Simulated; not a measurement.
# Structural relaxation of random alloy of the tetragonal HfO2 with Si on Hf sites line, x = 0.125 (96 atoms), part 4 of 4

Aim: bring random alloy of the tetragonal HfO2 with Si on Hf sites line, x = 0.125 (96 atoms) to a nearby minimum of the energy and see what moves.

Kohn-Sham DFT, PBE, PAW (set soft_2), plane waves.

The cell: 28 Hf, 64 O and 4 Si. The host structure and its lattice constant were typed by rule, without a check against the phase diagram. The levels lack spin–orbit coupling.

So far. Step 6 (K-mesh 3×3×3): Forces differ from those of the single point at the relaxed geometry by 0.053 meV/Å r.m.s. Step 7 (Coarser k-mesh (Γ alone)): Forces differ from those of the single point at the relaxed geometry by 8.7 meV/Å r.m.s.; the energy by +2.6 meV/atom and the gap by -0.0053 eV.

### Step 8. Functional HSE06

HSE06 mixes in a quarter of exact exchange at short range, which counters self-interaction, at a higher cost.

This step: Kohn-Sham DFT, HSE06, PAW (set soft_2), plane waves.

Input file input.yaml:

```yaml
crystal:
  lattice:
    - [10.20235, -0.0321, -0.11825]
    - [-0.0321, 10.21012, -0.85718]
    - [-0.12181, -0.883, 10.76608]
  atoms:
    [... the 96 atom lines of step 5 ...]
kpoints:
  mp_grid: { grid: [1, 1, 1] }
hamiltonian:
  xc: hse06
scf:
  occupations: { method: fermi_dirac, width: 0.025 }
output:
  forces: true
  stress: true
  populations: true
  dos:
    method: { smearing: { sigma: 0.08 } }
    de: 0.05
    projected: { site_lists: { Hf: [Hf], O: [O], Si: [Si] } }
  eigenvalues: true
```

The run is started by

```bash
> dft run input.yaml --threads 5 --pin off --max-ram 76800MiB --backend cuda --events-out ev --progress --plain --runs-dir out
```

Numbers of over 12 decimals in the logs are rounded to 6 here.

Output:

```text
Warning: output.stress: scf.convergence.dr2_threshold = 1e-7 eV (the SCF's general default) is looser than the 1.6e-9 eV advised for a printed stress (1e-10 eV for each atom of the cell: 96, of which 16 are counted). What an SCF threshold leaves in a stress goes as its square root, and in the free energy as the threshold itself, and one threshold admits the most on a small cell: [...]
Warning: output.stress: scf.exx.energy_threshold = 1e-6 eV is looser than the 1.6e-7 eV advised for a stress under a hybrid functional (1e-8 eV for each atom of the cell: 96, of which 16 are counted). Every SCF of the exchange loop can meet its threshold on dr2 while the loop round them stops early: [...]
exact exchange: scf.exx.singularity resolves to wigner_seitz, which cuts the screened interaction at the faces of the exchange supercell's Wigner-Seitz cell, so that each pair interacts once, at the shortest of its separations (the periodic images that this leaves out come, [...]
[...]
GPU FFT provider: cuFFT
GPU libraries: cuBLAS 13.8.2, cuFFT 12.4.0, cuSOLVER 12.3.4
Crystal: 96 atoms, lattice volume = 1113.586 Å³
Basis set: ecut = 420 eV, 21717 PW (Γ), exchange–correlation on 144×144×150 points (8 copies of the dense FFT grid, shifted against one another)
Bands: 677, of which v1, the nominal top of the filled ones, is band 564 counted from 1 (563 counted from 0)
Symmetry: 1 space group operations
[...]
k-points: 1
[...]
GPU buffer pool allocated for 388800 grid points (all kernels)
[...]
SCF iter   1: F=—  HF=-479215.168739 eV  |F-HF|=—  |Δ(HF+E_count)|=         —  Δρ=3.40e-3  dr2=9.02e-2  ethr=1.77e-3  ⟨swp⟩=6.0  Hψ=3394  notcnv=0  reapply=1
[...]
SCF iter   5: F=-479215.203309 eV  HF=-479215.203283 eV  |F-HF|=2.56e-5  |Δ(HF+E_count)|=   3.90e-4  Δρ=1.30e-4  dr2=1.20e-4  ethr=1.01e-8  ⟨swp⟩=5.0  Hψ=2946  notcnv=0  defer=2
SCF 1 stopped early in 5 iterations: F = -479215.203309 eV  dr2 = 1.20e-4
[...]
GPU FFT provider: cuFFT
GPU libraries: cuBLAS 13.8.2, cuFFT 12.4.0, cuSOLVER 12.3.4
[...]
GPU buffer pool allocated for 388800 grid points (all kernels)
[...]
Exchange kernel: α = 0.2500, screened, ω = 0.2079 Å⁻¹, Wigner–Seitz truncation, v(0) = 923.5694 eV·Å³, q-mesh 1×1×1, nearest image of the exchange supercell L = 10.20 Å, pair-density grid 50×50×54, without the augmentation charges, whose exchange is taken in its separable form (sized by the pseudopotential files, [...]
Frozen-core exchange: fock
SCF iter   1: F=—  HF=-479221.275399 eV  |F-HF|=—  |Δ(HF+E_count)|=         —  Δρ=1.09e-2  dr2=1.54e0  ethr=1.06e-7  ⟨swp⟩=7.0  Hψ=4486  notcnv=0  reapply=1
[...]
SCF iter   7: F=—  HF=-479220.134879 eV  |F-HF|=—  |Δ(HF+E_count)|=   6.16e-3  Δρ=2.13e-4  dr2=5.32e-4  ethr=1.82e-8  ⟨swp⟩=5.0  Hψ=2456  notcnv=0
SCF iter   8: F=-479220.134682 eV  HF=-479220.134724 eV  |F-HF|=4.15e-5  |Δ(HF+E_count)|=   1.55e-4  Δρ=5.52e-5  dr2=5.31e-5  ethr=1.82e-8  ⟨swp⟩=4.0  Hψ=1698  notcnv=0
SCF 2 stopped early in 8 iterations: F = -479220.134682 eV  dr2 = 5.31e-5
  Residual-converged pass: ⟨swp⟩=4.0  Hψ=2030  notcnv=0  max |occ|·‖R‖ = 5.6e-6 eV (tolerance 6.7e-6 eV)  dr2=5.43e-5  dr2_onsite=2.25e-6  max |Δocc| = 0.0e0
[...]
hybrid outer 1: dexx = +5.695e-1 eV, tail = 1.43e-2 eV
GPU FFT provider: cuFFT
GPU libraries: cuBLAS 13.8.2, cuFFT 12.4.0, cuSOLVER 12.3.4
GPU buffer pool allocated for 388800 grid points (all kernels)
[...]
Frozen-core exchange: fock
SCF iter   1: F=—  HF=-479220.106523 eV  |F-HF|=—  |Δ(HF+E_count)|=         —  Δρ=1.27e-4  dr2=1.19e-4  ethr=6.34e-6  ⟨swp⟩=6.0  Hψ=1401  notcnv=0
[...]
SCF iter   5: F=-479220.106645 eV  HF=-479220.106645 eV  |F-HF|=2.78e-8  |Δ(HF+E_count)|=   2.66e-7  Δρ=5.12e-6  dr2=1.17e-7  ethr=1.02e-10  ⟨swp⟩=3.0  Hψ=1673  notcnv=0
SCF 3 stopped early in 5 iterations: F = -479220.106645 eV  dr2 = 1.17e-7
[...]
hybrid outer 2: dexx = +6.131e-5 eV, tail = 1.75e-6 eV, Δε = 1.01e-2 eV (about 2.83e-4 eV left of the loop's levels), ΔF = 7.34e-3 eV/Å (tail 2.58e-3)
GPU FFT provider: cuFFT
GPU libraries: cuBLAS 13.8.2, cuFFT 12.4.0, cuSOLVER 12.3.4
GPU buffer pool allocated for 388800 grid points (all kernels)
[...]
Frozen-core exchange: fock
SCF iter   1: F=—  HF=-479220.106638 eV  |F-HF|=—  |Δ(HF+E_count)|=         —  Δρ=4.47e-6  dr2=1.50e-7  ethr=7.74e-10  ⟨swp⟩=19.0  Hψ=2657  notcnv=0  reapply=1
[...]
SCF iter   3: F=-479220.106638 eV  HF=-479220.106638 eV  |F-HF|=4.60e-9  |Δ(HF+E_count)|=   3.70e-8  Δρ=7.74e-7  dr2=5.53e-9  ethr=8.19e-12 (applied; sched 1.00e-12)  ⟨swp⟩=3.0  Hψ=1284  notcnv=0
SCF 4 converged in 3 iterations: F = -479220.106638 eV  dr2 = 5.53e-9
[...]
hybrid SCF converged: 3 outer / 16 inner (+5 warm-up), last move |dexx| = 4.35e-8 eV, tail = 1.63e-8 eV
Stability not checked: this state was not tested for a lower state beside it, because the functional holds exact exchange (a hybrid, or Hartree-Fock), whose exchange loop this test does not read (fock_operator; see scf.lower_state_search)
Free energy (F): -479220.106638 eV
Frozen-core exchange: fock
[...]
Internal energy: -479220.106638 eV  (E = F + TS)
E sigma→0 (E₀):  -479220.106638 eV
Fermi energy:    14.762105 eV
[...]
Σ components = -479220.106638   (vs F -479220.106638, Δ=0.00e0)
--- Forces (eV/Å), atoms counted from 1 ---
  atom   1  Hf     0.05790002     0.07209624     0.07022141
  atom   2  Hf     0.03366082    -0.16141007    -0.11516523
  atom   3  O     -0.10820031    -0.07782849    -0.11201952
  atom   4  O      0.00928552    -0.10765754     0.02542230
[...]
atom  96  O     -0.01896326     0.10885923    -0.04967322
  max |Σ_I F_I| component: 5.05e-5 eV/Å
--- Stress (GPa, compression-positive) ---
       -5.841457       0.093412      -0.127807
        0.093412      -5.909384      -0.345206
       -0.127807      -0.345205      -5.712090
  P = ⅓ Tr σ = -5.8210 GPa (-58.210 kbar)
--- Band table (eV) ---
[...]
--- Löwdin populations: 96 sites ---
  site symbol       q [e]
     0     Hf     24.4186
     1     Hf     24.3992
     2      O      6.6931
[...]
95      O      6.7426
  spilling = 0.003405 (of n_electrons = 1128.000000)
```

It took 59 s on 1 × NVIDIA H100 80GB HBM3 with 5 threads of AMD EPYC 7R13 (Zen 3), shared host; peak memory 5.2 GiB; 3.6 min of CPU time.

That memory is the host's; the program planned up to 5.6 GiB on the GPU.

The program notes that the exchange threshold is loose for the stress and the SCF threshold is loose for the stress.

Geometry and reference: those of the coarser k-mesh.

Forces differ from the reference by 95 meV/Å r.m.s.; the pressure by -5.8 GPa and the gap by +1.6 eV. It took 14 times the reference's time.

Read from the output:

- free energy: -479220.1066 eV
- free energy per atom: -4991.8761 eV/atom
- SCF cycles: 21
- pressure: -5.821 GPa
- r.m.s. force component: 0.09726 eV/Å
- longest force: 0.2756 eV/Å
- Fermi energy: 14.76 eV
- gap (highest filled to lowest empty level): 5.698 eV
- spilling of the projection: 0.003405

Length of the force by element and coordination:

| element | coordination | atoms | mean length of the force (eV/Å) | spread | least | most |
| --- | --- | --- | --- | --- | --- | --- |
| Hf | all | 28 | 0.160 | 0.057 | 0.0622 | 0.263 |
| Hf | 6 | 4 | 0.118 | 0.0349 | 0.0669 | 0.160 |
| Hf | 7 | 24 | 0.167 | 0.057 | 0.0622 | 0.263 |
| O | all | 64 | 0.159 | 0.055 | 0.0625 | 0.276 |
| O | 3 | 43 | 0.169 | 0.0529 | 0.0861 | 0.276 |
| O | 4 | 21 | 0.138 | 0.0532 | 0.0625 | 0.264 |
| Si | all | 4 | 0.152 | 0.0369 | 0.101 | 0.195 |
| Si | 5 | 3 | 0.138 | 0.0317 | 0.101 | 0.178 |
| Si | 6 | 1 | 0.195 | 0 | 0.195 | 0.195 |

Löwdin charges by element and coordination (they lack the spilled electrons, 0.040 e an atom on average):

| element | coordination | atoms | mean charge (e) | spread | least | most |
| --- | --- | --- | --- | --- | --- | --- |
| Hf | all | 28 | 1.59 | 0.0184 | 1.55 | 1.63 |
| Hf | 6 | 4 | 1.58 | 0.0098 | 1.57 | 1.60 |
| Hf | 7 | 24 | 1.59 | 0.0192 | 1.55 | 1.63 |
| O | all | 64 | -0.738 | 0.029 | -0.793 | -0.682 |
| O | 3 | 43 | -0.729 | 0.0303 | -0.793 | -0.682 |
| O | 4 | 21 | -0.755 | 0.015 | -0.789 | -0.735 |
| Si | all | 4 | 1.65 | 0.0173 | 1.63 | 1.67 |
| Si | 5 | 3 | 1.66 | 0.0058 | 1.66 | 1.67 |
| Si | 6 | 1 | 1.63 | 0 | 1.63 | 1.63 |

States in the cell by windows of 1 eV, zero at the Fermi level; the larger projections on atomic orbitals stand beside the total:

| from (eV) | to (eV) | total | O p | Hf d | Hf f |
| --- | --- | --- | --- | --- | --- |
| -18 | -17 | 0.0 | 0.0 | 0.0 | 0.0 |
| -17 | -16 | 115.3 | 0.3 | 0.0 | 114.8 |
| -16 | -15 | 276.7 | 0.6 | 0.2 | 275.2 |
| -15 | -11 | 0.0 | 0.0 | 0.0 | 0.0 |
| -11 | -10 | 4.1 | 2.6 | 0.3 | 0.0 |
| -10 | -9 | 3.9 | 2.5 | 0.2 | 0.0 |
| -9 | -8 | 27.4 | 19.5 | 4.5 | 0.0 |
| -8 | -7 | 66.7 | 49.0 | 13.2 | 0.1 |
| -7 | -6 | 62.5 | 48.7 | 9.8 | 0.1 |
| -6 | -5 | 70.7 | 59.6 | 7.7 | 0.2 |
| -5 | -4 | 82.6 | 73.6 | 6.1 | 0.2 |
| -4 | -3 | 62.3 | 58.5 | 2.3 | 0.1 |
| -3 | -2 | 3.9 | 3.7 | 0.1 | 0.0 |
| -2 | 2 | 0.0 | 0.0 | 0.0 | 0.0 |
| 2 | 3 | 2.4 | 0.2 | 1.9 | 0.0 |
| 3 | 4 | 40.4 | 4.0 | 32.4 | 0.0 |
| 4 | 5 | 57.3 | 5.8 | 45.5 | 0.0 |

Between -26 and -18 eV lie 128 more states.

The stored curve holds about 904 of the 1128 electrons; the rest, give or take the few that broadening carries across the Fermi level, lie in deeper levels below its range.

The levels nearest the highest filled one (over half full), pooled over k-points and spins:

| level less the highest filled one (eV) | occupation |
| --- | --- |
| -0.486 | 2 |
| -0.398 | 2 |
| -0.384 | 2 |
| -0.244 | 2 |
| -0.123 | 2 |
| 0 | 2 |
| 5.70 | 0 |
| 5.89 | 0 |
| 5.91 | 0 |
| 6.02 | 0 |
| 6.13 | 0 |
| 6.17 | 0 |

### Step 9. Functional r2SCAN (500 eV)

The meta-GGA r2SCAN uses the kinetic energy density as well as the density and its gradient. Besides, the cutoff goes from 420 to 500 eV.

This step: Kohn-Sham DFT, r2SCAN, PAW (set soft_2), plane waves.

Edit input.yaml of step 8 so:

```diff
@@ -8,5 +8,5 @@
 kpoints:
-  mp_grid: { grid: [1, 1, 1] }
+  mp_grid: { grid: [2, 2, 2] }
 hamiltonian:
-  xc: hse06
+  xc: r2scan
 scf:
```

Output:

```text
[...]
GPU FFT provider: cuFFT
GPU libraries: cuBLAS 13.8.2, cuFFT 12.4.0, cuSOLVER 12.3.4
Crystal: 96 atoms, lattice volume = 1113.586 Å³
Basis set: ecut = 500 eV, 28337 PW (Γ), exchange–correlation on 300×300×320 points (64 copies of the dense FFT grid, shifted against one another)
Bands: 677, of which v1, the nominal top of the filled ones, is band 564 counted from 1 (563 counted from 0)
Symmetry: 1 space group operations
[...]
k-points: 8
[...]
GPU buffer pool allocated for 450000 grid points (all kernels)
[...]
SCF iter   1: F=—  HF=-479649.909856 eV  |F-HF|=—  |Δ(HF+E_count)|=         —  Δρ=1.06e-2  dr2=1.07e0  dr2_τ=6.41e0  ethr=1.77e-3  ⟨swp⟩=6.0  Hψ=18372  notcnv=0  defer=643
[...]
SCF iter   9: F=—  HF=-479651.622452 eV  |F-HF|=—  |Δ(HF+E_count)|=   5.71e-7  Δρ=5.86e-6  dr2=3.48e-7  dr2_τ=2.69e-8  ethr=1.25e-10  ⟨swp⟩=3.0  Hψ=9134  notcnv=0  defer=858
SCF iter  10: F=-479651.622452 eV  HF=-479651.622452 eV  |F-HF|=5.01e-9  |Δ(HF+E_count)|=   9.09e-8  Δρ=1.44e-6  dr2=2.34e-8  dr2_τ=2.62e-9  ethr=8.87e-12  ⟨swp⟩=11.0  Hψ=24681  notcnv=0
SCF 1 converged in 10 iterations: F = -479651.622452 eV  dr2 = 2.34e-8
[...]
SCF converged after 10 iterations
Free energy (F): -479651.622452 eV
[...]
Internal energy: -479651.622452 eV  (E = F + TS)
E sigma→0 (E₀):  -479651.622452 eV
Fermi energy:    14.928283 eV
[...]
Σ components = -479651.622452   (vs F -479651.622452, Δ=0.00e0)
--- Forces (eV/Å), atoms counted from 1 ---
  atom   1  Hf     0.03472176     0.03528180     0.02900387
  atom   2  Hf     0.02030932    -0.07923681    -0.05599098
  atom   3  O     -0.05760608    -0.04442555    -0.05328819
  atom   4  O     -0.01324695    -0.06939827     0.04700329
[...]
atom  96  O     -0.02234732     0.06289088    -0.05639511
  max |Σ_I F_I| component: 5.88e-5 eV/Å
--- Stress (GPa, compression-positive) ---
       -5.801507       0.050575      -0.080340
        0.050574      -5.817667      -0.110773
       -0.080340      -0.110774      -5.614413
  P = ⅓ Tr σ = -5.7445 GPa (-57.445 kbar)
--- Band table (eV; the first three rows and the last of 8) ---
[...]
--- Löwdin populations: 96 sites ---
  site symbol       q [e]
     0     Hf     24.4748
     1     Hf     24.4560
     2      O      6.6687
[...]
95      O      6.7202
  spilling = 0.003203 (of n_electrons = 1128.000000)
```

Run time: 12 s. Hardware: 1 × NVIDIA H100 80GB HBM3 with 5 threads; peak memory 3.1 GiB.

That memory is the host's; the program planned up to 22.2 GiB on the GPU.

Geometry and reference: those of the single point at the relaxed geometry.

Forces differ from those of the single point at the relaxed geometry by 61 meV/Å r.m.s.; the pressure by -5.7 GPa and the gap by +0.50 eV.

### Step 10. Functional PBEsol

PBEsol restores the gradient expansion of exchange for slowly varying densities and usually gives shorter bonds in solids than PBE.

This step: Kohn-Sham DFT, PBEsol, PAW (set soft_2), plane waves.

Edit input.yaml of step 9 so:

```diff
@@ -10,3 +10,3 @@
 hamiltonian:
-  xc: r2scan
+  xc: pbesol
 scf:
```

Output:

```text
[...]
GPU FFT provider: cuFFT
GPU libraries: cuBLAS 13.8.2, cuFFT 12.4.0, cuSOLVER 12.3.4
Crystal: 96 atoms, lattice volume = 1113.586 Å³
Basis set: ecut = 420 eV, 21717 PW (Γ), exchange–correlation on 144×144×150 points (8 copies of the dense FFT grid, shifted against one another)
Bands: 677, of which v1, the nominal top of the filled ones, is band 564 counted from 1 (563 counted from 0)
Symmetry: 1 space group operations
[...]
k-points: 8
[...]
GPU buffer pool allocated for 388800 grid points (all kernels)
[...]
SCF iter   1: F=—  HF=-475287.219836 eV  |F-HF|=—  |Δ(HF+E_count)|=         —  Δρ=1.82e-2  dr2=3.08e0  ethr=1.77e-3  ⟨swp⟩=6.0  Hψ=18520  notcnv=0  defer=652
[...]
SCF iter   9: F=—  HF=-475286.486687 eV  |F-HF|=—  |Δ(HF+E_count)|=   2.68e-7  Δρ=5.53e-6  dr2=3.00e-7  ethr=8.87e-12  ⟨swp⟩=11.0  Hψ=26646  notcnv=0
SCF iter  10: F=-475286.486687 eV  HF=-475286.486687 eV  |F-HF|=1.11e-9  |Δ(HF+E_count)|=   4.03e-8  Δρ=1.64e-6  dr2=3.25e-8  ethr=8.87e-12  ⟨swp⟩=3.0  Hψ=20109  notcnv=0
SCF 1 converged in 10 iterations: F = -475286.486687 eV  dr2 = 3.25e-8
[...]
SCF converged after 10 iterations
Free energy (F): -475286.486687 eV
[...]
Internal energy: -475286.486687 eV  (E = F + TS)
E sigma→0 (E₀):  -475286.486687 eV
Fermi energy:    14.855985 eV
[...]
Σ components = -475286.486687   (vs F -475286.486687, Δ=0.00e0)
--- Forces (eV/Å), atoms counted from 1 ---
  atom   1  Hf    -0.04210721     0.00590503     0.03095916
  atom   2  Hf     0.05883016     0.00062869    -0.05351901
  atom   3  O     -0.04918064    -0.04739290    -0.04383193
  atom   4  O      0.03456344    -0.05161443     0.00345575
[...]
atom  96  O     -0.00547723     0.10651750    -0.03300148
  max |Σ_I F_I| component: 6.57e-5 eV/Å
--- Stress (GPa, compression-positive) ---
       -6.787580       0.042296      -0.039232
        0.042296      -6.997327      -0.354883
       -0.039232      -0.354883      -6.893066
  P = ⅓ Tr σ = -6.8927 GPa (-68.927 kbar)
--- Band table (eV; the first three rows and the last of 8) ---
[...]
--- Löwdin populations: 96 sites ---
  site symbol       q [e]
     0     Hf     24.6045
     1     Hf     24.5847
     2      O      6.6067
[...]
95      O      6.6562
  spilling = 0.003184 (of n_electrons = 1128.000000)
```

The job ended after 7.8 s (1 × NVIDIA H100 80GB HBM3 with 5 threads; peak memory 2.6 GiB).

That memory is the host's; the program planned up to 20.1 GiB on the GPU.

Geometry and reference: those of the single point at the relaxed geometry.

Forces differ from those of the single point at the relaxed geometry by 49 meV/Å r.m.s.; the pressure by -6.9 GPa and the gap by -0.091 eV.

### Step 11. Cost against change

Each row is set against the single point at the relaxed geometry (Kohn-Sham DFT, PBE, PAW (set soft_2), plane waves; r.m.s. force component 0.00411 eV/Å). Energies are set beside the reference only for runs with its functional, potentials and electron count. Times are for 1 × NVIDIA H100 80GB HBM3 with 5 threads of AMD EPYC 7R13 (Zen 3), shared host. The reference's time includes grids, which some other runs skip.

| run | Δ force, r.m.s. (meV/Å) | Δ energy (meV/atom) | Δ pressure (GPa) | Δ gap (eV) | cycles | time | host memory (GiB) | planned on the GPU (GiB) |
| --- | --- | --- | --- | --- | --- | --- | --- | --- |
| reference | - | - | - | - | 9 | 13 s | 2.6 | 20 |
| k-mesh 3×3×3 | 0.053 | -0.0336 | 0.0011 | 0 | 9 | 17 s | 2.7 | 32 |
| coarser k-mesh (Γ alone) | 8.66 | 2.62 | 0.0086 | -0.0053 | 9 | 4.2 s | 1.2 | 4.6 |
| functional r2SCAN (500 eV) | 61.0 | - | -5.71 | 0.495 | 10 | 12 s | 3.1 | 22 |
| functional PBEsol | 48.7 | - | -6.86 | -0.0914 | 10 | 7.8 s | 2.6 | 20 |

### Step 12. Summary of results

```yaml
energy_change_in_the_relaxation: -177.9 meV/atom
r_m_s_displacement: 0.481 Å
largest_displacement: 0.904 Å
free_energy_per_atom: -4991.8261 eV/atom
density: 9.147 g/cm³
pressure: -0.02982 GPa
r_m_s_force_component: 0.00411 eV/Å
spacing_of_highest_filled_and_lowest_empty_level: 4.071 eV
wall_time_of_the_8_dft_runs: 4.1 min
```

Relaxation lowers the energy by 178 meV/atom and moves atoms by 0.48 Å r.m.s.; the r.m.s. force component goes from 0.77 to 0.0041 eV/Å. Displacements are taken in the final cell, so they leave out its strain. By the final cutoffs 32 of 240 bonded pairs parted and 5 joined. The cell grew by 6.0 % in volume. First to last step the energy falls by 17.079 eV, across changes of basis; the largest move, 0.90 Å, is that of O65. The O-Si bonds change most in mean length: from 2.062 Å (spread 0.024) to 1.811 Å (spread 0.061), and their number from 16 to 21. Counting bonds as in the table, 86 % of Hf atoms have 7, 67 % of O atoms have 3 and 75 % of Si atoms have 5 bonded neighbours. The highest filled and lowest empty levels differ by 4.07 eV (on the run's k-points); a semilocal functional tends to put such gaps too low.

Among the changes of functional, dispersion, potentials or spin set against this reference, functional r2SCAN (500 eV) moves the forces most, by 61 meV/Å r.m.s.

[Logs are printed without paths, hosts, clocks, repeated set-up lines and the standing remarks that a program may print on its own settings, such as how far it seeks lower states.]

[Hosts, paths, dates, database ids (printed as entryN), source tags and the programs' standing remarks are cut or masked in the printed files.]
